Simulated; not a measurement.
Records of electronic-structure calculations.

```
! title: Electron–phonon scattering in Au-Al-Au stack of (111) layers
! method: DFT LDA, scalar-relativistic, plane waves, PAW
! program: unnamed code
! settings of one run: cutoff 420 eV, 12×12×1 k-mesh, Methfessel-Paxton occupations, smearing width 0.2 eV, 24×24×1 scattering mesh, 6×6×1 q-mesh
! cost: 9 runs, 26 min in all on 4 threads of Arm Neoverse V1, shared host (the runs of this entry)
! notes: Values taken over the cell’s volume include its vacuum. The program’s warnings: eigensolver not converged and symmetry narrowed by fft grid. The resistivity is not converged: the component that moves most changes by 13 % between the two finest meshes at 300 K. No spin–orbit coupling, which matters for Au. The structure is a hand-built model. In the run quoted no mode is imaginary at the wavevectors of the 6×6×1 mesh; wavevectors off that mesh are interpolated. Only scattering by harmonic phonons counts; impurities, grain boundaries and thermal expansion are left out. The structure was built by hand as an ordered model, and its stability against other phases was not tested.
! run: LDA, q 6×6×1, k 12×12×1, scattering 24×24×1
! coupling constant λ: 0.437
! log mean phonon energy ħω_log: 6.40 meV
! states at the Fermi level: 0.504 states/eV/spin/cell
! sheet resistance at 300 K: 131 Ω per square
! change between its two finest scattering meshes: λ 17 %, resistivity at 300 K 13 %
! time of that run: 16 min
! mean coupling λ at the supercell's wavevectors, LDA, k 10×10×1, width 0.298 eV: 0.313
CELL_PARAMETERS angstrom
2.95705 0.00000 0.00000
-1.47852 2.56088 0.00000
0.00000 0.00000 33.15308
ATOMIC_POSITIONS crystal
Au 0.00000 0.00000 0.17848
Al 0.33333 0.66667 0.23643
Au 0.66667 0.33333 0.29437
```

[Logs are printed without paths, hosts, clocks, repeated set-up lines and the standing remarks that a program may print on its own settings, such as how far it seeks lower states.]

[Hosts, paths, dates, database ids (printed as entryN), source tags and the programs' standing remarks are cut or masked in the printed files.]
